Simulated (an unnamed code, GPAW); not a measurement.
# A Rh chain with a Se atom bridging one bond: relaxation, then transmission at several levels

Wanted: T(E) of a Rh chain with a Se atom bridging one bond at a relaxed geometry in two programs, beside the unrelaxed structure.

Calculated with GPAW 26.7.0 and the unnamed code; unnamed-code plane waves; relaxation of the junction with the lead ends held; PAW set soft_1, in the first sound run; inputs show where later runs differ.

Report form: the programs' logs are mostly left out.

## 1. Starting point

The cell holds 17 atoms: 16 Rh and 1 Se. Cell: a = 9.000 Å, b = 9.000 Å, c = 37.000 Å, α = 90.0°, β = 90.0°, γ = 90.0°. Regions: left lead, 8 atoms (8 Rh); channel, 1 atom (1 Se); right lead, 8 atoms (8 Rh). Vacuum lies along a and b. The structure is stacked along c, and the current runs across the ab planes.

## 2. Relaxing the atoms

Transmission follows bond lengths closely, so the atoms between the held lead ends are relaxed first, from a slightly shaken start that lets symmetry break.

Input file input.yaml:

```yaml
crystal:
  lattice:
    - [9.0, 0.0, 0.0]
    - [0.0, 9.0, 0.0]
    - [0.0, 0.0, 37.0]
  atoms:
    - { symbol: Rh, position: [0.5, 0.5, 0.0310810811] }
    - { symbol: Rh, position: [0.5, 0.5, 0.0932432432] }
    - { symbol: Rh, position: [0.5, 0.5, 0.1554054054] }
    - { symbol: Rh, position: [0.5, 0.5, 0.2175675676] }
    - { symbol: Rh, position: [0.5, 0.5, 0.2797297297] }
    - { symbol: Rh, position: [0.5, 0.5, 0.3418918919] }
    - { symbol: Rh, position: [0.5036708748, 0.5011281043, 0.4036162393] }
    - { symbol: Rh, position: [0.4957991938, 0.4936845958, 0.4662313283] }
    - { symbol: Se, position: [0.7085936577, 0.4970928135, 0.4998200247] }
    - { symbol: Rh, position: [0.4998271799, 0.4924107239, 0.5345339026] }
    - { symbol: Rh, position: [0.493243848, 0.506198747, 0.596424785] }
    - { symbol: Rh, position: [0.5, 0.5, 0.6581081081] }
    - { symbol: Rh, position: [0.5, 0.5, 0.7202702703] }
    - { symbol: Rh, position: [0.5, 0.5, 0.7824324324] }
    - { symbol: Rh, position: [0.5, 0.5, 0.8445945946] }
    - { symbol: Rh, position: [0.5, 0.5, 0.9067567568] }
    - { symbol: Rh, position: [0.5, 0.5, 0.9689189189] }
kpoints:
  mp_grid: { grid: [1, 1, 2] }
hamiltonian:
  xc: pbe
  pseudopotentials: { kind: paw, paw: { folder: soft_1 } }
scf:
  occupations: { method: fermi_dirac, width: 0.1 }
relax:
  f_tol: 0.03
  max_steps: 80
  constraints: [{ sites: [0, 1, 2, 3, 4, 5, 11, 12, 13, 14, 15, 16] }]
```

Command:

```bash
$ dft run input.yaml --threads 4 --pin off --max-ram 8192MiB --backend cpu --events-out ev --progress --plain --runs-dir out
```

The job ended after 2.5 min (4 threads of Arm Neoverse V1, shared host; peak memory 4.5 GiB).

The steps of the relaxation:

```
step  energy less that of the first step (eV)  largest force component (eV/Å)
   1                                   0.0000                          0.6604
   2                                  -0.0582                          0.2494
   3                                  -0.1315                          0.4984
   4                                  -0.1889                          0.4223
   5                                  -0.2379                          0.2994
   6                                  -0.2584                          0.2829
   7                                  -0.2835                          0.0494
   8                                  -0.2858                          0.0908
   9                                  -0.2864                          0.0139
```

The atoms that moved most (Å):

```
atom      dx      dy      dz  length
Rh11   0.527   0.438   0.116   0.695
 Rh7   0.502  -0.415  -0.115   0.661
 Rh8  -0.047   0.395  -0.277   0.485
Rh10  -0.031  -0.274   0.254   0.375
 Se9  -0.301   0.146   0.009   0.335
```

This step gave:

| Property | Result |
| --- | --- |
| free energy | -107866.6263 eV |
| smearing term TS | 1.534 eV |
| symmetry operations | 1 |

The relaxation lowered the energy of the cell by 0.286 eV.

## 3. Plane-wave reference (PBE)

Plane waves give the reference curve, free of the bias of atom-centred orbitals.

This step: unnamed-code plane waves; Landauer transmission by layers, zero bias; PAW set soft_1 (unnamed code).

Input file input.yaml:

```yaml
crystal:
  lattice:
    - [9.0, 0.0, 0.0]
    - [0.0, 9.0, 0.0]
    - [0.0, 0.0, 37.0]
  atoms:
    - { symbol: Rh, position: [0.5, 0.5, 0.0310810811] }
    - { symbol: Rh, position: [0.5, 0.5, 0.0932432432] }
    - { symbol: Rh, position: [0.5, 0.5, 0.1554054054] }
    - { symbol: Rh, position: [0.5, 0.5, 0.2175675676] }
    - { symbol: Rh, position: [0.5, 0.5, 0.2797297297] }
    - { symbol: Rh, position: [0.5, 0.5, 0.3418918919] }
    - { symbol: Rh, position: [0.5594180772, 0.4550570916, 0.4005061608] }
    - { symbol: Rh, position: [0.4906218731, 0.537549767, 0.4587410014] }
    - { symbol: Se, position: [0.6751707073, 0.5133313173, 0.5000608486] }
    - { symbol: Rh, position: [0.4963772519, 0.4619894679, 0.5414043812] }
    - { symbol: Rh, position: [0.5517473519, 0.5548709361, 0.599553779] }
    - { symbol: Rh, position: [0.5, 0.5, 0.6581081081] }
    - { symbol: Rh, position: [0.5, 0.5, 0.7202702703] }
    - { symbol: Rh, position: [0.5, 0.5, 0.7824324324] }
    - { symbol: Rh, position: [0.5, 0.5, 0.8445945946] }
    - { symbol: Rh, position: [0.5, 0.5, 0.9067567568] }
    - { symbol: Rh, position: [0.5, 0.5, 0.9689189189] }
kpoints:
  mp_grid: { grid: [1, 1, 2] }
hamiltonian:
  xc: pbe
  pseudopotentials: { kind: paw, paw: { folder: soft_1 } }
scf:
  occupations: { method: fermi_dirac, width: 0.1 }
output:
  transmission:
    leads: [[0, 1]]
    e_range: [-2, 2]
    de: 0.025
    kmesh: [1, 1]
    reduced_basis: true
  write_potential: true
  write_density: true
  volumetric_format: npy
```

The job ended after 2.1 min (4 threads; peak memory 4.7 GiB; 6 min of CPU time).

This step gave:

```yaml
free_energy: -107866.6264 eV
lead_level: 0 eV from the Fermi level
transmission_at_the_fermi_level_one_spin: 1.573
open_channels_of_the_lead_at_the_fermi_level_one_spin: 4
step_of_the_potential_along_the_lead: 8.1 meV
offset_of_the_lead: 0 Å
filling_of_the_lead_less_its_bulk_value_in_size: 67.3 meV
conductance: 1.597 G₀
```

One spin. Table of transmission, zone mean by energy, zero at the Fermi level:

```
energy (eV)  transmission, zone mean
     -2.000                     1.19
     -1.900                     1.33
     -1.800                     1.39
     -1.775                     1.39
     -1.700                     1.37
     -1.600                     1.31
     -1.500                     1.25
     -1.400                     1.23
     -1.300                     1.33
     -1.200                     2.13
     -1.175                     2.15
     -1.100                     1.82
     -1.000                     1.58
     -0.900                     1.52
     -0.800                     1.54
     -0.700                     1.45
     -0.600                     1.43
     -0.500                     1.46
     -0.400                     1.55
     -0.300                     1.76
     -0.200                     1.89
     -0.100                     1.95
      0.000                     1.57
      0.100                     1.40
      0.200                     1.57
      0.275                     1.78
      0.300                     1.78
      0.400                     1.42
      0.500                     1.15
      0.600                     1.03
      0.700                    0.958
      0.800                    0.908
      0.900                    0.851
      1.000                    0.719
      1.100                    0.713
      1.200                    0.707
      1.300                    0.513
      1.400                    0.368
      1.500                    0.260
      1.600                    0.183
      1.700                    0.130
      1.800                   0.0948
      1.900                   0.0712
      2.000                   0.0563
```

One spin. Open channels, zone mean against energy, zero at the Fermi level:

```
energy (eV)  open channels, zone mean
     -2.000                         3
     -1.900                         3
     -1.800                         3
     -1.700                         3
     -1.600                         3
     -1.500                         3
     -1.400                         3
     -1.300                         3
     -1.200                         5
     -1.100                         5
     -1.000                         5
     -0.900                         5
     -0.800                         6
     -0.700                         6
     -0.600                         6
     -0.500                         6
     -0.400                         6
     -0.300                         6
     -0.200                         6
     -0.100                         6
      0.000                         4
      0.100                         4
      0.200                         4
      0.300                         4
      0.400                         4
      0.500                         4
      0.600                         4
      0.700                         4
      0.800                         4
      0.900                         4
      1.000                         3
      1.100                         3
      1.200                         1
      1.300                         1
      1.400                         1
      1.500                         1
      1.600                         1
      1.700                         1
      1.800                         1
      1.900                         1
      2.000                         1
```

Crystal 0, spin -, k parallel (0, 0); distinct values, listed up to 1.5 1/Å. Im kz of the slowest decaying states against energy, zero at the Fermi level:

```
energy (eV)  decay 1 (Å⁻¹)  decay 2 (Å⁻¹)  decay 3 (Å⁻¹)  decay 4 (Å⁻¹)
     -2.000          0.594          0.688          0.688           1.31
     -1.800          0.538          0.599          0.600           1.29
     -1.600          0.475          0.487          0.488           1.27
     -1.400          0.328          0.329          0.403           1.25
     -1.200          0.314           1.23           1.23           1.27
     -1.000          0.186           1.21           1.21           1.25
     -0.800           1.19           1.19           1.23           1.34
     -0.600           1.17           1.21           1.32           1.45
     -0.400           1.14           1.14           1.19           1.30
     -0.200           1.12           1.16           1.28           1.42
      0.000          0.220          0.220           1.10           1.14
      0.200          0.390          0.390           1.08           1.12
      0.400          0.494          0.494           1.05           1.05
      0.600          0.572          0.572           1.03           1.03
      0.800          0.633          0.633           1.00           1.00
      1.000         0.0568          0.685          0.685          0.980
      1.200         0.0327         0.0376          0.184          0.729
      1.400          0.112          0.113          0.252          0.767
      1.600          0.147          0.148          0.304          0.800
      1.800          0.169          0.169          0.346          0.830
      2.000          0.181          0.181          0.382          0.856
```

Crystal 0, spin -, k parallel (0, 0). Table of Re kz of states that move upwards by energy, zero at the Fermi level:

```
energy (eV)  channel 1 (Å⁻¹)  channel 2 (Å⁻¹)  channel 3 (Å⁻¹)  channel 4 (Å⁻¹)  channel 5 (Å⁻¹)  channel 6 (Å⁻¹)
     -2.000           -0.721           -0.720            0.678                -                -                -
     -1.800           -0.679           -0.678            0.703                -                -                -
     -1.600           -0.638           -0.638            0.728                -                -                -
     -1.400           -0.599           -0.598            0.754                -                -                -
     -1.200           -0.561           -0.560            0.181            0.182            0.780                -
     -1.000           -0.523           -0.522            0.433            0.434            0.807                -
     -0.800           -0.486           -0.485            0.170            0.603            0.603            0.836
     -0.600           -0.449           -0.448            0.303            0.754            0.754            0.866
     -0.400           -0.412           -0.411            0.393            0.898            0.909            0.910
     -0.200           -0.375           -0.374            0.464            0.933             1.10             1.10
      0.000           -0.337           -0.336            0.525            0.971                -                -
      0.200           -0.298           -0.297            0.578             1.01                -                -
      0.400           -0.258           -0.257            0.625             1.06                -                -
      0.600           -0.216           -0.215            0.667             1.12                -                -
      0.800           -0.169           -0.168            0.705             1.20                -                -
      1.000           -0.112           -0.111            0.740                -                -                -
      1.200            0.772                -                -                -                -                -
      1.400            0.801                -                -                -                -                -
      1.600            0.829                -                -                -                -                -
      1.800            0.855                -                -                -                -                -
      2.000            0.880                -                -                -                -                -
```

The electrostatic potential energy of an electron (with the applied field's), less the Fermi level, planar mean oscillates, so the rows of the table below give means over windows of 2.22 Å about each position, cut where the curve ends. Its first 14 maxima inside the range that stand out by 2 % of the span (Å: eV): 2.4: 4.88, 4.6: 4.89, 7.0: 4.88, 9.2: 4.86, 11.5: 4.83, 13.8: 4.65, 15.8: 4.48, 18.5: 4.04, 21.2: 4.48, 23.2: 4.65, 25.5: 4.83, 27.8: 4.86, 30.0: 4.88, 32.4: 4.89. Its first 14 minima: 1.2: 3.07, 3.4: 3.07, 5.8: 3.06, 8.0: 3.06, 10.4: 3.02, 12.7: 2.98, 14.8: 2.87, 17.0: 2.76, 20.0: 2.76, 22.2: 2.87, 24.3: 2.98, 26.6: 3.02, 29.0: 3.06, 31.2: 3.06.

Electrostatic potential energy of an electron (with the applied field's), less the Fermi level, planar mean against z; means over each step:

```
z (Å)  electrostatic potential energy of an electron (with the applied field's), less the Fermi level, planar mean (eV)
 1.11                                                                                                              3.95
 3.33                                                                                                              3.95
 5.55                                                                                                              3.95
 7.77                                                                                                              3.95
 9.99                                                                                                              3.93
12.21                                                                                                              3.89
14.43                                                                                                              3.74
16.65                                                                                                              3.57
18.87                                                                                                              3.65
21.09                                                                                                              3.61
23.31                                                                                                              3.75
25.53                                                                                                              3.96
27.75                                                                                                              3.99
29.97                                                                                                              4.01
32.19                                                                                                              4.01
34.41                                                                                                              4.01
36.63                                                                                                              3.69
```

The valence density, planar mean oscillates, so the rows of the table below give means over windows of 2.22 Å about each position, cut where the curve ends. Its first 14 maxima inside the range that stand out by 2 % of the span (Å: e/Å³): 1.2: 0.198, 3.4: 0.198, 5.8: 0.199, 8.0: 0.197, 10.4: 0.199, 12.6: 0.196, 14.8: 0.199, 17.0: 0.200, 18.5: 0.272, 20.0: 0.200, 22.2: 0.199, 24.4: 0.196, 26.6: 0.199, 29.0: 0.197. Its first 14 minima: 2.4: 0.0223, 4.6: 0.0219, 7.0: 0.0221, 9.2: 0.0219, 11.5: 0.0222, 13.8: 0.0260, 15.8: 0.0254, 17.9: 0.0593, 19.1: 0.0595, 21.2: 0.0255, 23.2: 0.0260, 25.5: 0.0222, 27.8: 0.0219, 30.0: 0.0221.

Valence density, planar mean against z; means over each step:

```
z (Å)  valence density, planar mean (e/Å³)
 1.11                               0.0937
 3.33                               0.0937
 5.55                               0.0936
 7.77                               0.0935
 9.99                               0.0932
12.21                               0.0931
14.43                               0.0959
16.65                               0.0997
18.87                                0.131
21.09                                0.101
23.31                               0.0993
25.53                               0.0876
27.75                               0.0875
29.97                               0.0879
32.19                               0.0884
34.41                               0.0891
36.63                                0.120
```

The largest of the program's own error estimates on the conductance is 13 %. T at the Fermi level is 1.57 of 4 open channels a spin.

[end of part 1 of 3]

[Logs are printed without paths, hosts, clocks, repeated set-up lines and the standing remarks that a program may print on its own settings, such as how far it seeks lower states.]

[Hosts, paths, dates, database ids (printed as entryN), source tags and the programs' standing remarks are cut or masked in the printed files.]
